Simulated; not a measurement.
# SiC/AlN/HfN: a contact from a semiconductor to a metal, part 2 of 3

Wanted: barrier heights, local density of states and T(E) for SiC/AlN/HfN. The semiconductor is SiC zinc blende(111), undoped, with its far face capped by hydrogen, and the metal is HfN rock salt(111), with AlN zinc blende(111) between them (whole bilayers). After relaxation the nearest pair at the metal is Hf–Al at 3.22 Å, at a slant. The common net has a side of 3.111 Å, which strains the semiconductor by +0.4 %, the layer between by +0.0 % and the metal by -2.9 %, against typed lattice constants near PBE's. The first steps treat the bulk crystals alone.

PBE DFT, plane waves, PAW files (the session's first sound run).

So far. Step 4 (Relaxing the interfaces): The largest force component on a free atom ends at 0.014 eV/Å. At one or more of this run's solves the program warned of density in the dipole ramp over its bound, where dipole, forces and levels can be off.

**5. T(E) from the semiconductor into the metal, atomic planes in the barrier 4, gap between the electrodes 7.77 Å**

This step: PBE DFT, plane waves, PAW files; ballistic transmission by layer matching between semi-infinite leads.

System of this step: SiC/AlN/HfN. The cell holds 32 atoms: 7 C, 7 Si, 8 N, 2 Al, 7 Hf and 1 H. Its edges and angles: a = 3.111 Å, b = 3.111 Å, c = 54.842 Å, α = 90.0°, β = 90.0°, γ = 120.0°. Regions: left electrode, 14 atoms (7 C and 7 Si); barrier, 4 atoms (2 N and 2 Al); right electrode, 13 atoms (7 Hf and 6 N). Vacuum lies along c.

The semiconductor is one lead and the metal the other. The lead's open channels mark its band edges against the Fermi level.

The input, input.yaml:

```yaml
crystal:
  lattice:
    - [3.111, 0.0, 0.0]
    - [-1.5555, 2.6942050312, 0.0]
    - [0.0, 0.0, 54.841805421]
  atoms:
    - { symbol: C, position: [0.66666667, 0.33333333, 0.1476975446] }
    - { symbol: Si, position: [0.0, 0.0, 0.1591702929] }
    - { symbol: C, position: [0.0, 0.0, 0.193764793] }
    - { symbol: Si, position: [0.33333333, 0.66666667, 0.2052375413] }
    - { symbol: C, position: [0.33333333, 0.66666667, 0.2398320414] }
    - { symbol: Si, position: [0.66666667, 0.33333333, 0.2513047898] }
    - { symbol: C, position: [0.66666667, 0.33333333, 0.2858992898] }
    - { symbol: Si, position: [0.0, 0.0, 0.2973720382] }
    - { symbol: C, position: [0.0, 0.0, 0.3319665382] }
    - { symbol: Si, position: [0.33333333, 0.66666667, 0.3434392866] }
    - { symbol: C, position: [0.33333333, 0.66666667, 0.3780337866] }
    - { symbol: Si, position: [0.66666667, 0.33333333, 0.389506535] }
    - { symbol: C, position: [0.66666667, 0.33333333, 0.4243412985] }
    - { symbol: Si, position: [0.0, 0.0, 0.4351679693] }
    - { symbol: "N", position: [0.0, 0.0, 0.4680000338] }
    - { symbol: Al, position: [0.33333333, 0.66666667, 0.480639824] }
    - { symbol: "N", position: [0.33333333, 0.66666667, 0.5145025014] }
    - { symbol: Al, position: [0.66666667, 0.33333333, 0.5281034883] }
    - { symbol: Hf, position: [0.0, 0.0, 0.5767935864] }
    - { symbol: "N", position: [0.33333333, 0.66666667, 0.6017172419] }
    - { symbol: Hf, position: [0.66666667, 0.33333333, 0.625767927] }
    - { symbol: "N", position: [0.0, 0.0, 0.6504271489] }
    - { symbol: Hf, position: [0.33333333, 0.66666667, 0.6750863709] }
    - { symbol: "N", position: [0.66666667, 0.33333333, 0.6997455929] }
    - { symbol: Hf, position: [0.0, 0.0, 0.7244048149] }
    - { symbol: "N", position: [0.33333333, 0.66666667, 0.7490640368] }
    - { symbol: Hf, position: [0.66666667, 0.33333333, 0.7737232588] }
    - { symbol: "N", position: [0.0, 0.0, 0.7983824808] }
    - { symbol: Hf, position: [0.33333333, 0.66666667, 0.8230417027] }
    - { symbol: "N", position: [0.66666667, 0.33333333, 0.8477009247] }
    - { symbol: Hf, position: [0.0, 0.0, 0.8723601467] }
    - { symbol: H, position: [0.66666667, 0.33333333, 0.1276398533] }
kpoints:
  mp_grid: { grid: [12, 12, 1] }
scf:
  occupations: { method: fermi_dirac, width: 0.1 }
  max_iter: 150
hamiltonian:
  xc: pbe
efield:
  axis: 3
  dipole_correction: true
output:
  transmission:
    kmesh: [18, 18]
    e_range: [-2.5, 2.5]
    de: 0.05
    leads: [[5, 7], [24, 26]]
  dos: { projected: true, e_range: [-6, 5], de: 0.05 }
  write_potential: true
  write_density: true
  volumetric_format: npy
  elf: true
```

Run with:

```
$ dft run input.yaml --threads 4 --pin off --max-ram 10240MiB --backend cpu --events-out ev --progress --plain --runs-dir out
```

Run time: 3 min. Hardware: 4 threads of Arm Neoverse V2, shared host; peak memory 2.9 GiB.

This step gave:

- free energy: -120445.8168 eV
- Fermi energy: 11.72 eV
- level to which the leads are filled: 0 eV from the Fermi level
- transmission at the Fermi level (a spin, zone mean): 0.002419
- channels of the lower lead: 0.02778
- channels of the upper lead: 1.222
- potential step in the lower lead: 105.6 meV
- potential step in the upper lead: 23.8 meV

One spin. Table of transmission, zone mean by energy, zero at the Fermi level:

```
energy (eV)  transmission, zone mean
     -2.400                  0.00220
     -2.200                  0.00344
     -2.000                  0.00103
     -1.800                        0
     -1.600                        0
     -1.400                        0
     -1.200                        0
     -1.000                        0
     -0.800                        0
     -0.600                        0
     -0.400                        0
     -0.200                        0
      0.000                  0.00242
      0.200                   0.0251
      0.400                   0.0342
      0.500                   0.0465
      0.600                   0.0347
      0.800                   0.0472
      1.000                   0.0449
      1.200                   0.0403
      1.400                   0.0349
      1.600                   0.0489
      1.800                   0.0531
      1.850                   0.0721
      2.000                   0.0599
      2.200                   0.0702
      2.400                    0.138
      2.450                    0.156
```

One spin. The open channels, zone mean by energy, zero at the Fermi level:

```
energy (eV)  lower lead  upper lead
      -2.50       0.972       0.287
      -2.35        0.75       0.324
      -2.25       0.657       0.324
      -2.10       0.509       0.417
      -1.95       0.435       0.417
      -1.80       0.287       0.528
      -1.70       0.157       0.565
      -1.55      0.0648       0.620
      -1.40           0       0.694
      -1.30           0       0.694
      -1.15           0       0.731
      -1.00           0       0.864
      -0.90           0       0.938
      -0.75           0       0.994
      -0.60           0        1.03
      -0.45           0        1.07
      -0.35           0        1.07
      -0.20           0        1.09
      -0.05     0.00926        1.22
       0.00      0.0278        1.22
       0.05      0.0278        1.31
       0.20      0.0648        1.35
       0.35       0.120        1.52
       0.45       0.120        1.48
       0.60       0.139         1.5
       0.75       0.176        1.57
       0.90       0.231        1.63
       1.00       0.306        1.63
       1.15       0.306        1.65
       1.30       0.343        1.52
       1.40       0.361        1.69
       1.55       0.472        1.67
       1.70       0.528        1.70
       1.80       0.528        1.69
       1.95       0.602        1.63
       2.10       0.639        1.75
       2.25       0.713        2.01
       2.35       0.806        1.95
       2.50       0.898        2.16
```

Transmission over k1 and k2. At 0.0000 eV from the Fermi level.

Ten even steps from '_' (0.000) to '@' (0.200):
```
__..______________..________________
____________________________________
____________________________________
____________________________________
____________________________________
____________________________________
____________________________________
____________________________________
@@..______________________________..
____________________________________
____________________________________
____________________________________
____________________________________
____________________________________
____________________________________
____________________________________
__________________..______________..
@@________________@@________________
```
Columns: k1 (b1) from -0.5 to 0.444; rows upwards: k2 (b2) from -0.5 to 0.444.

Projected DOS an atom over height of the atomic layer and energy from the Fermi level. Layers: H C Si C Si C Si C Si C Si C Si C Si N Al N Al Hf N Hf N Hf N Hf N Hf N Hf N Hf; projections on atoms miss part of the total, and the computed bands can run out at the top of the range; a column is the mean of 2 neighbouring layers, the last of those left over.

Ten even steps from '_' (0.00 states/eV) to '@' (1.38 states/eV), each cell a mean:
```
__....__..________--====++==++::
................__--++++++**++==
..::::::::::::::::++++++++++++##
....::::::::::::::++======++++==
__..........::::::====++++++++++
____......__....__::==--::::--++
__________......__::--::::------
__________________::::::::::::::
__________________==::::::::::--
__________________==::..::::..++
__________________::..::..::..++
__________________--..........==
__________________==......__..::
..________________--..______..--
..::::::::..____..--..__________
::--------::..__::______________
::==------==--..==______________
::==--==--====::--____........__
::==--====--==++==..------------
::------------==++::++========++
::::--::::----++--::@@@@%%@@@@%%
--::::::--::::==::::##%%@@@@@@**
```
Columns: height of the atomic layer (Å) from 7.55 to 47.2 (not evenly spaced); rows upwards: energy from the Fermi level (eV) from -6 to 5.

ELF in the ca plane at fractional y = 0.333, with atoms of C and Si and Al and Hf and N and H within 0.2 Å of it. It is the smooth field of the valence electrons, not physical close to the nuclei.

Ten even steps from '0' (0.02) to '9' (0.93), each cell a mean:
```
35531136764467888511244311245532476421112312
01100024321798557620001100111000599754322115
00000022132897116620000000010000599876532127
01110024432688568610011100122100598743322115
45531246874456788511245311245532476311112321
89863346774113566323688622467753233112213653
89963356764101343235789722467752122123313675
78852346875223677423578621357753243112213552
```
Columns run along c (16.0 Å, from fractional 0.33 to 0.62 of the cell), rows up along a (3.1 Å). Atoms in or near the plane, at fractional coordinates: Si at (0.39, 0.67), C at (0.42, 0.67), Al at (0.53, 0.67).

Electrostatic potential energy in the ca plane at fractional y = 0.333, with atoms of C and Si and Al and Hf and N and H within 0.2 Å of it. With pseudopotentials it is smooth inside the atoms' cores, unlike the true potential.

Ten even steps from '0' (-30 eV) to '9' (13 eV), each cell a mean:
```
89877899999889998755799998889986323689987888
67103899999999997576589999999972000379999982
55000799999999986688579999999961010279999960
77214899999999997566589999999973000379998883
89878899999889999766799988789986434789887788
99987789988778999999999976578998878899865578
99986679987678999999999875468899989998864568
99987789998778999988999976678998777899876678
```
Columns run along c (16.0 Å, from fractional 0.41 to 0.70 of the cell; values clipped at the 3rd and 97th percentile), rows up along a (3.1 Å). Atoms in or near the plane, at fractional coordinates: C at (0.42, 0.67), Al at (0.53, 0.67), Hf at (0.63, 0.67).

Valence density in the ca plane at fractional y = 0.333, with atoms of C and Si and Al and Hf and N and H within 0.2 Å of it. It is the smooth field of the valence electrons, not physical close to the nuclei.

Values in e/Å³, 5 rows by 16 columns, each cell a mean:
```
0.0 0.0 0.0 0.0 0.0 0.0 0.3 0.9 0.6 0.1 0.2 0.1 0.3 0.4 0.5 1.0
0.0 0.0 0.0 0.0 0.0 0.0 0.9 1.7 0.9 0.1 0.1 0.1 0.2 0.2 0.9 1.7
0.0 0.0 0.0 0.0 0.0 0.0 0.3 0.9 0.6 0.1 0.2 0.1 0.3 0.4 0.5 1.0
0.0 0.0 0.0 0.0 0.0 0.0 0.0 0.2 0.3 0.2 0.6 0.3 0.3 0.4 0.2 0.4
0.0 0.0 0.0 0.0 0.0 0.0 0.0 0.2 0.3 0.3 0.6 0.3 0.3 0.4 0.1 0.3
```
Columns run along c (16.0 Å, from fractional 0.01 to 0.30 of the cell), rows up along a (3.1 Å). Atoms in or near the plane, at fractional coordinates: C at (0.15, 0.67), Si at (0.25, 0.67), C at (0.29, 0.67), H at (0.13, 0.67).

The semiconductor's channels close between -1.50 and -0.10 eV. In the worse lead the potential repeats within 106 meV, which the program flags as too much for a lead, so a field runs through the lead, as a polar stacking gives, or the lead is short. At one or more of this run's solves the program warned of density in the dipole ramp over its bound, where dipole, forces and levels can be off.

**6. The contact's transmission, atomic planes in the barrier 6, gap between the electrodes 10.33 Å**

System of this step: SiC/AlN/HfN. The cell holds 34 atoms: 7 C, 7 Si, 9 N, 3 Al, 7 Hf and 1 H. Its edges and angles: a = 3.111 Å, b = 3.111 Å, c = 57.400 Å, α = 90.0°, β = 90.0°, γ = 120.0°. Regions: left electrode, 14 atoms (7 C and 7 Si); barrier, 6 atoms (3 N and 3 Al); right electrode, 13 atoms (7 Hf and 6 N). Vacuum lies along c.

A thicker layer between them.

The input, input.yaml:

```yaml
crystal:
  lattice:
    - [3.111, 0.0, 0.0]
    - [-1.5555, 2.6942050312, 0.0]
    - [0.0, 0.0, 57.3998931162]
  atoms:
    - { symbol: C, position: [0.66666667, 0.33333333, 0.1411152453] }
    - { symbol: Si, position: [0.0, 0.0, 0.1520766984] }
    - { symbol: C, position: [0.0, 0.0, 0.1851294575] }
    - { symbol: Si, position: [0.33333333, 0.66666667, 0.1960909106] }
    - { symbol: C, position: [0.33333333, 0.66666667, 0.2291436697] }
    - { symbol: Si, position: [0.66666667, 0.33333333, 0.2401051227] }
    - { symbol: C, position: [0.66666667, 0.33333333, 0.2731578818] }
    - { symbol: Si, position: [0.0, 0.0, 0.2841193349] }
    - { symbol: C, position: [0.0, 0.0, 0.317172094] }
    - { symbol: Si, position: [0.33333333, 0.66666667, 0.3281335471] }
    - { symbol: C, position: [0.33333333, 0.66666667, 0.3611863062] }
    - { symbol: Si, position: [0.66666667, 0.33333333, 0.3721477592] }
    - { symbol: C, position: [0.66666667, 0.33333333, 0.4054300742] }
    - { symbol: Si, position: [0.0, 0.0, 0.4157742428] }
    - { symbol: "N", position: [0.0, 0.0, 0.4471431112] }
    - { symbol: Al, position: [0.33333333, 0.66666667, 0.4592195956] }
    - { symbol: "N", position: [0.33333333, 0.66666667, 0.4915731465] }
    - { symbol: Al, position: [0.66666667, 0.33333333, 0.5036797475] }
    - { symbol: "N", position: [0.66666667, 0.33333333, 0.5361392172] }
    - { symbol: Al, position: [0.0, 0.0, 0.5491340616] }
    - { symbol: Hf, position: [0.33333333, 0.66666667, 0.5956542334] }
    - { symbol: "N", position: [0.66666667, 0.33333333, 0.6194671395] }
    - { symbol: Hf, position: [0.0, 0.0, 0.64244598] }
    - { symbol: "N", position: [0.33333333, 0.66666667, 0.6660062373] }
    - { symbol: Hf, position: [0.66666667, 0.33333333, 0.6895664947] }
    - { symbol: "N", position: [0.0, 0.0, 0.713126752] }
    - { symbol: Hf, position: [0.33333333, 0.66666667, 0.7366870094] }
    - { symbol: "N", position: [0.66666667, 0.33333333, 0.7602472667] }
    - { symbol: Hf, position: [0.0, 0.0, 0.783807524] }
    - { symbol: "N", position: [0.33333333, 0.66666667, 0.8073677814] }
    - { symbol: Hf, position: [0.66666667, 0.33333333, 0.8309280387] }
    - { symbol: "N", position: [0.0, 0.0, 0.8544882961] }
    - { symbol: Hf, position: [0.33333333, 0.66666667, 0.8780485534] }
    - { symbol: H, position: [0.66666667, 0.33333333, 0.1219514466] }
kpoints:
  mp_grid: { grid: [12, 12, 1] }
scf:
  occupations: { method: fermi_dirac, width: 0.1 }
  max_iter: 150
hamiltonian:
  xc: pbe
efield:
  axis: 3
  dipole_correction: true
output:
  transmission:
    kmesh: [18, 18]
    e_range: [-2.5, 2.5]
    de: 0.05
    leads: [[5, 7], [26, 28]]
  dos: { projected: true, e_range: [-6, 5], de: 0.05 }
  write_potential: true
  write_density: true
  volumetric_format: npy
```

Run time: 3.1 min. Hardware: 4 threads; peak memory 3.1 GiB; 12 min of CPU time.

This step gave:

```yaml
free_energy: -121369.9612 eV
fermi_energy: 11.64 eV
transmission_at_the_fermi_level_a_spin_zone_mean: 0.001580
potential_step_in_the_lower_lead: 114.3 meV
potential_step_in_the_upper_lead: 23.9 meV
```

One spin. Transmission, zone mean against energy, zero at the Fermi level:

```
energy (eV)  transmission, zone mean
     -2.400                   2.1e-4
     -2.200                   4.7e-4
     -2.000                   1.4e-4
     -1.800                        0
     -1.600                        0
     -1.400                        0
     -1.200                        0
     -1.000                        0
     -0.800                        0
     -0.600                        0
     -0.400                        0
     -0.200                        0
      0.000                  0.00158
      0.200                   0.0400
      0.250                   0.0509
      0.400                   0.0309
      0.450                   0.0412
      0.600                   0.0188
      0.800                   0.0124
      1.000                   0.0131
      1.200                   0.0141
      1.400                   0.0192
      1.600                   0.0331
      1.800                   0.0466
      2.000                   0.0656
      2.200                   0.0811
      2.400                    0.128
```

One spin. The open channels, zone mean by energy, zero at the Fermi level:

```
energy (eV)  lower lead  upper lead
     -2.400       0.861       0.324
     -2.200       0.620       0.417
     -2.000       0.435       0.417
     -1.800       0.287       0.528
     -1.600       0.102       0.620
     -1.400           0       0.694
     -1.200           0       0.694
     -1.000           0       0.864
     -0.800           0       0.957
     -0.600           0        1.03
     -0.400           0        1.07
     -0.200           0        1.09
      0.000      0.0278        1.22
      0.200      0.0648        1.35
      0.400       0.120        1.52
      0.600       0.176         1.5
      0.800       0.213        1.61
      1.000       0.306        1.63
      1.200       0.343        1.57
      1.400       0.361        1.69
      1.600       0.472        1.70
      1.800       0.528        1.69
      2.000       0.602        1.67
      2.200       0.676        1.90
      2.400       0.861        2.14
```

Transmission over k1 and k2. At 0.0000 eV from the Fermi level.

Values, 12 rows by 16 columns, each cell a mean:
```
0.001 0.007 0.000 0.000 0.000 0.000 0.000 0.000 0.008 0.000 0.000 0.000 0.000 0.000 0.000 0.000
0.000 0.000 0.000 0.000 0.000 0.000 0.000 0.000 0.000 0.000 0.000 0.000 0.000 0.000 0.000 0.000
0.000 0.000 0.000 0.000 0.000 0.000 0.000 0.000 0.000 0.000 0.000 0.000 0.000 0.000 0.000 0.000
0.000 0.000 0.000 0.000 0.000 0.000 0.000 0.000 0.000 0.000 0.000 0.000 0.000 0.000 0.000 0.000
0.000 0.000 0.000 0.000 0.000 0.000 0.000 0.000 0.000 0.000 0.000 0.000 0.000 0.000 0.000 0.000
0.087 0.007 0.000 0.000 0.000 0.000 0.000 0.000 0.000 0.000 0.000 0.000 0.000 0.000 0.000 0.008
0.000 0.000 0.000 0.000 0.000 0.000 0.000 0.000 0.000 0.000 0.000 0.000 0.000 0.000 0.000 0.000
0.000 0.000 0.000 0.000 0.000 0.000 0.000 0.000 0.000 0.000 0.000 0.000 0.000 0.000 0.000 0.000
0.000 0.000 0.000 0.000 0.000 0.000 0.000 0.000 0.000 0.000 0.000 0.000 0.000 0.000 0.000 0.000
0.000 0.000 0.000 0.000 0.000 0.000 0.000 0.000 0.000 0.000 0.000 0.000 0.000 0.000 0.000 0.000
0.000 0.000 0.000 0.000 0.000 0.000 0.000 0.000 0.004 0.000 0.000 0.000 0.000 0.000 0.000 0.004
0.086 0.000 0.000 0.000 0.000 0.000 0.000 0.000 0.090 0.000 0.000 0.000 0.000 0.000 0.000 0.004
```
Columns: k1 (b1) from -0.5 to 0.444; rows upwards: k2 (b2) from -0.5 to 0.444.

Projected DOS an atom over height of the atomic layer and energy from the Fermi level. Layers: H C Si C Si C Si C Si C Si C Si C Si N Al N Al N Al Hf N Hf N Hf N Hf N Hf N Hf N Hf; projections on atoms miss part of the total, and the computed bands can run out at the top of the range; a column is the mean of 3 neighbouring layers, the last of those left over.

Ten even steps from '_' (0.00 states/eV) to '@' (1.70 states/eV), each cell a mean:
```
....__________==--++----
..........__..==--**--**
....::..::..::++--++--@@
....::..::....==::==--**
..__........__==--++--%%
________....__--::::::##
______________::..::..==
______________::..::..--
______________--..::..--
______________--..::..%%
______________......__%%
______________::......##
____________..::__..__--
______________..____..++
..::....____....______..
..--::::____::__________
::--::--....::__________
::--::--::--::__..__..__
..--::--::++--::--::--..
..--::--::==::--==--==::
..::::::::++::**%%**%%--
::..::::::--..++%%####::
```
Columns: height of the atomic layer (Å) from 7.94 to 50.4 (not evenly spaced); rows upwards: energy from the Fermi level (eV) from -6 to 5.05.

The semiconductor's channels close between -1.50 and -0.10 eV. In the worse lead the potential repeats within 114 meV, which the program flags as too much for a lead, so a field runs through the lead, as a polar stacking gives, or the lead is short. At one or more of this run's solves the program warned of density in the dipole ramp over its bound, where dipole, forces and levels can be off.

[end of part 2 of 3]

[Logs are printed without paths, hosts, clocks, repeated set-up lines and the standing remarks that a program may print on its own settings, such as how far it seeks lower states.]

[Hosts, paths, dates, database ids (printed as entryN), source tags and the programs' standing remarks are cut or masked in the printed files.]
